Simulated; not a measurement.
# Metal on semiconductor: SiC/GaN/ZrB2, part 3 of 5

Wanted: barrier heights, local density of states and T(E) for SiC/GaN/ZrB2. The semiconductor is SiC zinc blende(111), undoped, with its far face capped by hydrogen, and the metal is ZrB2 AlB2(0001), with GaN zinc blende(111) between them (whole bilayers). After relaxation the nearest pair at the metal is Zr–Ga at 3.13 Å, at a slant. The common net has a side of 3.097 Å, which strains the semiconductor by +0.0 %, the layer between by -3.7 % and the metal by -2.6 %, against typed lattice constants near PBE's. The first steps treat the bulk crystals alone.

PBE DFT, plane waves, PAW files (the session's first sound run).

So far. Step 4 (Relaxation): The largest force component on a free atom ends at 0.031 eV/Å. At one or more of this run's solves the program warned of density in the dipole ramp over its bound, where dipole, forces and levels can be off.

### 5. T(E) from the semiconductor into the metal, atomic planes in the barrier 4, gap between the electrodes 7.88 Å

This step: PBE DFT, plane waves, PAW files; ballistic transmission by layer matching between semi-infinite leads.

System of this step: SiC/GaN/ZrB2. The cell holds 37 atoms: 7 C, 7 Si, 2 N, 2 Ga, 6 Zr, 12 B and 1 H. Cell: a = 3.097 Å, b = 3.097 Å, c = 58.456 Å, α = 90.0°, β = 90.0°, γ = 120.0°. Regions: left electrode, 14 atoms (7 C and 7 Si); barrier, 4 atoms (2 N and 2 Ga); right electrode, 18 atoms (6 Zr and 12 B). Vacuum lies along c.

The semiconductor is one lead and the metal the other. The lead's open channels mark its band edges against the Fermi level.

Input file input.yaml:

```yaml
crystal:
  lattice:
    - [3.097, 0.0, 0.0]
    - [-1.5485, 2.6820806755, 0.0]
    - [0.0, 0.0, 58.4558671224]
  atoms:
    - { symbol: C, position: [0.66666667, 0.33333333, 0.1385660738] }
    - { symbol: Si, position: [0.0, 0.0, 0.1493795194] }
    - { symbol: C, position: [0.0, 0.0, 0.1818238776] }
    - { symbol: Si, position: [0.33333333, 0.66666667, 0.1926373232] }
    - { symbol: C, position: [0.33333333, 0.66666667, 0.2250816814] }
    - { symbol: Si, position: [0.66666667, 0.33333333, 0.235895127] }
    - { symbol: C, position: [0.66666667, 0.33333333, 0.2683394852] }
    - { symbol: Si, position: [0.0, 0.0, 0.2791529308] }
    - { symbol: C, position: [0.0, 0.0, 0.311597289] }
    - { symbol: Si, position: [0.33333333, 0.66666667, 0.3224107346] }
    - { symbol: C, position: [0.33333333, 0.66666667, 0.3548550928] }
    - { symbol: Si, position: [0.66666667, 0.33333333, 0.3656685384] }
    - { symbol: C, position: [0.66666667, 0.33333333, 0.3982876748] }
    - { symbol: Si, position: [0.0, 0.0, 0.4086483673] }
    - { symbol: "N", position: [0.0, 0.0, 0.4390631214] }
    - { symbol: Ga, position: [0.33333333, 0.66666667, 0.4526094739] }
    - { symbol: "N", position: [0.33333333, 0.66666667, 0.4850026086] }
    - { symbol: Ga, position: [0.66666667, 0.33333333, 0.4994479104] }
    - { symbol: Zr, position: [0.0, 0.0, 0.5434104825] }
    - { symbol: B, position: [0.33333333, 0.66666667, 0.5731672035] }
    - { symbol: B, position: [0.66666667, 0.33333333, 0.5731957122] }
    - { symbol: Zr, position: [0.0, 0.0, 0.6039340588] }
    - { symbol: B, position: [0.33333333, 0.66666667, 0.6346360013] }
    - { symbol: B, position: [0.66666667, 0.33333333, 0.6346360013] }
    - { symbol: Zr, position: [0.0, 0.0, 0.6653379438] }
    - { symbol: B, position: [0.33333333, 0.66666667, 0.6960398862] }
    - { symbol: B, position: [0.66666667, 0.33333333, 0.6960398862] }
    - { symbol: Zr, position: [0.0, 0.0, 0.7267418287] }
    - { symbol: B, position: [0.33333333, 0.66666667, 0.7574437712] }
    - { symbol: B, position: [0.66666667, 0.33333333, 0.7574437712] }
    - { symbol: Zr, position: [0.0, 0.0, 0.7881457137] }
    - { symbol: B, position: [0.33333333, 0.66666667, 0.8188476562] }
    - { symbol: B, position: [0.66666667, 0.33333333, 0.8188476562] }
    - { symbol: Zr, position: [0.0, 0.0, 0.8495495986] }
    - { symbol: B, position: [0.33333333, 0.66666667, 0.8802515411] }
    - { symbol: B, position: [0.66666667, 0.33333333, 0.8802515411] }
    - { symbol: H, position: [0.66666667, 0.33333333, 0.1197484589] }
kpoints:
  mp_grid: { grid: [12, 12, 1] }
scf:
  occupations: { method: fermi_dirac, width: 0.1 }
  max_iter: 150
hamiltonian:
  xc: pbe
efield:
  axis: 3
  dipole_correction: true
output:
  transmission:
    kmesh: [18, 18]
    e_range: [-2.5, 2.5]
    de: 0.05
    leads: [[5, 7], [27, 30]]
  dos: { projected: true, e_range: [-6, 5], de: 0.05 }
  write_potential: true
  write_density: true
  volumetric_format: npy
  elf: true
```

Started as:

```console
dft run input.yaml --threads 4 --pin off --max-ram 16384MiB --backend cpu --events-out ev --progress --plain --runs-dir out
```

Numbers of over 12 decimals in the logs are rounded to 6 here.

Output:

```text
[...]
Crystal: 37 atoms, lattice volume = 485.558 Å³
Basis set: ecut = 420 eV, 9447 PW (Γ)
Bands: 138, of which v1, the nominal top of the filled ones, is band 101 counted from 1 (100 counted from 0)
Symmetry: 6 space group operations
[...]
k-points: 19 of 144 (time reversal used)
[...]
SCF iter   1: F=—  HF=-41550.991311 eV  |F-HF|=—  |Δ(HF+E_count)|=         —  Δρ=7.01e-3  dr2=3.99e1  ethr=1.77e-3  p=-0.103 e·Å  D=-3.85e-2 V/Å  ΔV_dip=2.25 eV  dr2_dipole=5.02e1  V_vac-E_F(+/−)=6.08/3.80 eV  ⟨swp⟩=9.8  Hψ=13919  notcnv=0  defer=221
[...]
SCF iter  19: F=-41550.620699 eV  HF=-41550.620699 eV  |F-HF|=5.87e-8  |Δ(HF+E_count)|=   9.95e-9  Δρ=1.34e-6  dr2=6.47e-8  ethr=4.98e-11  p=-0.156 e·Å  D=-5.83e-2 V/Å  ΔV_dip=3.41 eV  dr2_dipole=1.13e-9  V_vac-E_F(+/−)=6.17/2.76 eV  ⟨swp⟩=26.7  Hψ=14580  notcnv=0
[...]
SCF 1 converged in 19 iterations: F = -41550.620699 eV  dr2 = 6.47e-8
[...]
transmission: 178 of 1776 steps passed
transmission: 358 of 1776 steps passed
[...]
transmission: 1776 of 1776 steps passed
WARN: The output density's exchange-correlation potential varies sharply where the density is thin. Do not read a vacuum level from v_tot or v_xc, or from such a field of the output density. On a cell that repeats whose density bears no net charge and no dipole along the vacuum's axis use v_es (v_loc + v_h of the components); under efield.dipole_correction with no amplitude use v_es + v_field, which holds any externa [...]
SCF converged after 19 iterations
Free energy (F): -41550.620699 eV
[...]
Internal energy: -41550.484692 eV  (E = F + TS)
E sigma→0 (E₀):  -41550.552695 eV
Entropy (-TS):   -0.136006 eV (-3.676 meV/atom)
Fermi energy:    9.281202 eV
Dipole field:    D = -0.058347 V/Å  (p = -0.156566 e·Å, saw-weighted, corrected)
Work function:   Φ+ = 6.1690 eV (in doubt: plateau slope 1.5e-2 eV/Å)   Φ− = 2.7598 eV
[...]
--- Band table (eV; the first three rows and the last of 19) ---
  k-point 0: bands = [... 97 lower, 9.5174, 9.5851, 10.2015, 10.2237, 10.2237, 10.3745, 10.3745, 10.5472, ... 33 higher]
  k-point 1: bands = [... 97 lower, 9.2176, 9.4206, 9.7631, 10.0636, 10.1809, 10.4472, 10.4796, 10.6692, ... 33 higher]
  k-point 2: bands = [... 97 lower, 8.7406, 8.8089, 8.8679, 9.5816, 9.9589, 10.6551, 10.7273, 10.9560, ... 33 higher]
  k-point 18: bands = [... 97 lower, 6.9566, 7.9203, 9.2228, 9.5675, 9.5675, 11.0957, 11.1495, 11.1995, ... 33 higher]
--- Transmission ---
  basis      : 73 plane waves across, 48 finite elements along
  points     : 37, standing for a mesh of 18 x 18
  energies   : 101 from -2.500000 to 2.500000 eV about the Fermi level, 0.050000 eV apart; the leads are filled to 0.000000 eV, and channels, transmission and decay are at 0.000000 eV
  crystal 0  : C1Si1, at the sites [5, 7], period 2.5287 Å, over 15.17 Å; its Hamiltonian steps by up to 85.8 meV: too much for a lead, lay more layers or, if its atoms are ordered, name the step of that order
    offset         : up to 0.0000 Å between an atom of the period and one for which it stands
    channels       : 2.777778e-2 a spin
    conductance    : none, the energies end too early or step too widely for 300 K: set another output.transmission.e_range or a lower de, or, where they end at an eighth of basis.ecutwfc, a higher one
    slowest decay  : 0.0825 /Å at (0.4444, 0.0556)
  crystal 1  : Zr1B2, at the sites [27, 30], period 3.5894 Å, over 20.34 Å; its Hamiltonian steps by up to 148.1 meV: too much for a lead, lay more layers or, if its atoms are ordered, name the step of that order
[...]
channels       : 2.067901e-1 a spin
[...]
slowest decay  : 0.0300 /Å at (0.2222, 0.2222)
  junction   : crystal 0 to crystal 1, 16.95 to 40.89 Å
    transmission   : 0.000000e0 a spin
[...]
```

Elapsed: 3.6 min, on 4 threads of Arm Neoverse V1, shared host; peak memory 2.6 GiB.

Numbers from this step:

| Quantity | Value |
| --- | --- |
| free energy | -41550.6207 eV |
| Fermi energy | 9.281 eV |
| level to which the leads are filled | 0 eV from the Fermi level |
| transmission at the Fermi level (a spin, zone mean) | 0 |
| channels of the lower lead | 0.02778 |
| channels of the upper lead | 0.2068 |
| potential step in the lower lead | 85.8 meV |
| potential step in the upper lead | 148.1 meV |

One spin. Transmission, zone mean against energy, zero at the Fermi level:

| energy (eV) | transmission, zone mean |
| --- | --- |
| -2.50 | 0.00897 |
| -2.35 | 0.0157 |
| -2.25 | 0.0103 |
| -2.10 | 0.0216 |
| -1.95 | 0.0186 |
| -1.80 | 0.0153 |
| -1.75 | 0.0473 |
| -1.70 | 0.0160 |
| -1.55 | 0.00896 |
| -1.40 | 0 |
| -1.30 | 0 |
| -1.15 | 0 |
| -1.00 | 0 |
| -0.90 | 0 |
| -0.75 | 0 |
| -0.60 | 0 |
| -0.45 | 0 |
| -0.35 | 0 |
| -0.20 | 0 |
| -0.05 | 0 |
| 0.00 | 0 |
| 0.05 | 0 |
| 0.20 | 0 |
| 0.35 | 0 |
| 0.45 | 0 |
| 0.60 | 9.7e-4 |
| 0.75 | 0.00431 |
| 0.90 | 0.00931 |
| 1.00 | 0.0495 |
| 1.15 | 0.0415 |
| 1.30 | 0.0370 |
| 1.40 | 0.0393 |
| 1.50 | 0.0492 |
| 1.55 | 0.0481 |
| 1.70 | 0.0366 |
| 1.80 | 0.0441 |
| 1.90 | 0.0528 |
| 1.95 | 0.0480 |
| 2.10 | 0.0492 |
| 2.15 | 0.0502 |
| 2.25 | 0.0421 |
| 2.35 | 0.0503 |
| 2.50 | 0.0661 |

One spin. Open channels, zone mean against energy, zero at the Fermi level:

| energy (eV) | lower lead | upper lead |
| --- | --- | --- |
| -2.400 | 0.861 | 0.790 |
| -2.200 | 0.620 | 1 |
| -2.000 | 0.435 | 0.926 |
| -1.800 | 0.287 | 0.796 |
| -1.600 | 0.120 | 0.731 |
| -1.400 | 0 | 0.824 |
| -1.200 | 0 | 0.639 |
| -1.000 | 0 | 0.472 |
| -0.800 | 0 | 0.546 |
| -0.600 | 0 | 0.318 |
| -0.400 | 0 | 0.225 |
| -0.200 | 0 | 0.299 |
| 0.000 | 0.0278 | 0.207 |
| 0.200 | 0.0648 | 0.410 |
| 0.400 | 0.120 | 0.522 |
| 0.600 | 0.139 | 0.707 |
| 0.800 | 0.213 | 0.762 |
| 1.000 | 0.306 | 0.886 |
| 1.200 | 0.343 | 1.07 |
| 1.400 | 0.361 | 1.25 |
| 1.600 | 0.472 | 1.38 |
| 1.800 | 0.528 | 1.64 |
| 2.000 | 0.602 | 1.64 |
| 2.200 | 0.639 | 1.64 |
| 2.400 | 0.806 | 1.63 |

Projected DOS an atom over height of the atomic layer and energy from the Fermi level. Layers: H C Si C Si C Si C Si C Si C Si C Si N Ga N Ga Zr B2 Zr B2 Zr B2 Zr B2 Zr B2 Zr B2; projections on atoms miss part of the total, and the computed bands can run out at the top of the range; a column is the mean of 2 neighbouring layers, the last of those left over.

Ten even steps from '0' (0.00 states/eV) to '9' (0.89 states/eV), each cell a mean:
```
1322332236899971
2323333238878761
2333234459776772
2334433337566562
1111222325666651
1111111104454541
0000111104555541
0010000007455321
0000000018222110
0000000002111123
0000000003111149
0000000004221114
0000000039333437
1111100057555532
2333321156777796
3565554343455554
3655565543777863
3756656653667543
3656655663444431
3555565642333332
3444445521322222
4334434532222223
```
Columns: height of the atomic layer (Å) from 7.55 to 51.5 (not evenly spaced); rows upwards: energy from the Fermi level (eV) from -6 to 5.

ELF in the ca plane at fractional y = 0.333, with atoms of C and Si and Ga and B and H within 0.2 Å of it. It is the smooth field of the valence electrons, not physical close to the nuclei.

Ten even steps from '0' (0.00 × 1e-1) to '9' (9.95 × 1e-1), each cell a mean:
```
00000000000000013677668874112454212477535677
00000000000000037999964674100111001332138864
00000000000000148999960363000000001221348850
00000000000000037999865774100111001343237865
00000000000000002566568874113554212577534567
00000000000000000001136653346887423567631235
00000000000000000000023432357898434566520023
00000000000000000011246763246787423577631246
```
Columns run along c (16.0 Å, from fractional 0.00 to 0.27 of the cell), rows up along a (3.1 Å). Atoms in or near the plane, at fractional coordinates: C at (0.14, 0.67), Si at (0.24, 0.67), C at (0.27, 0.67), H at (0.12, 0.67).

Electrostatic potential energy in the ca plane at fractional y = 0.333, with atoms of C and Si and Ga and B and H within 0.2 Å of it. With pseudopotentials it is smooth inside the atoms' cores, unlike the true potential.

Ten even steps from '0' (-44 eV) to '9' (11 eV), each cell a mean:
```
99999998655899778999999999999866789998889877
99999996200586116999999999998655579999999621
99999985000373004999999999998555569999999500
99999997201586227999999999998655579999999732
99999998766899888999999899999876799998889988
98889999999999987889998789999999999987678999
88778999999999987789987778999999999986568888
98889999988999988899998889999999999987678999
```
Columns run along c (16.0 Å, from fractional 0.31 to 0.58 of the cell; values clipped at the 3rd and 97th percentile), rows up along a (3.1 Å). Atoms in or near the plane, at fractional coordinates: Si at (0.37, 0.67), C at (0.40, 0.67), Ga at (0.50, 0.67), B at (0.57, 0.67).

Valence density in the ca plane at fractional y = 0.333, with atoms of C and Si and Ga and B and H within 0.2 Å of it. It is the smooth field of the valence electrons, not physical close to the nuclei.

Ten steps, logarithmic in the rise over the least value, from '0' (0 e/Å³) to '9' (31 e/Å³), each cell a mean:
```
00001000001122110001111122111111112211111111
00000000001377411000011222211001122221100112
00000000001499621000011211211001121121100112
00000000001367411000011222211001122221100112
00011000001122110001111122111111112211111111
01122110011110000012211111111221111111122111
01122210011110000012221111112221111111222111
00111110011111000012211111111221111111122111
```
Columns run along c (16.0 Å, from fractional 0.42 to 0.70 of the cell), rows up along a (3.1 Å). Atoms in or near the plane, at fractional coordinates: Ga at (0.50, 0.67), B at (0.57, 0.67), B at (0.63, 0.67).

The semiconductor's channels close between -1.50 and -0.10 eV. In the worse lead the potential repeats within 148 meV, which the program flags as too much for a lead, so the metal lead, which has this step, is on the short side. At one or more of this run's solves the program warned of density in the dipole ramp over its bound, where dipole, forces and levels can be off.

(Continued in part 4 of 5.)

[Logs are printed without paths, hosts, clocks, repeated set-up lines and the standing remarks that a program may print on its own settings, such as how far it seeks lower states.]

[Hosts, paths, dates, database ids (printed as entryN), source tags and the programs' standing remarks are cut or masked in the printed files.]
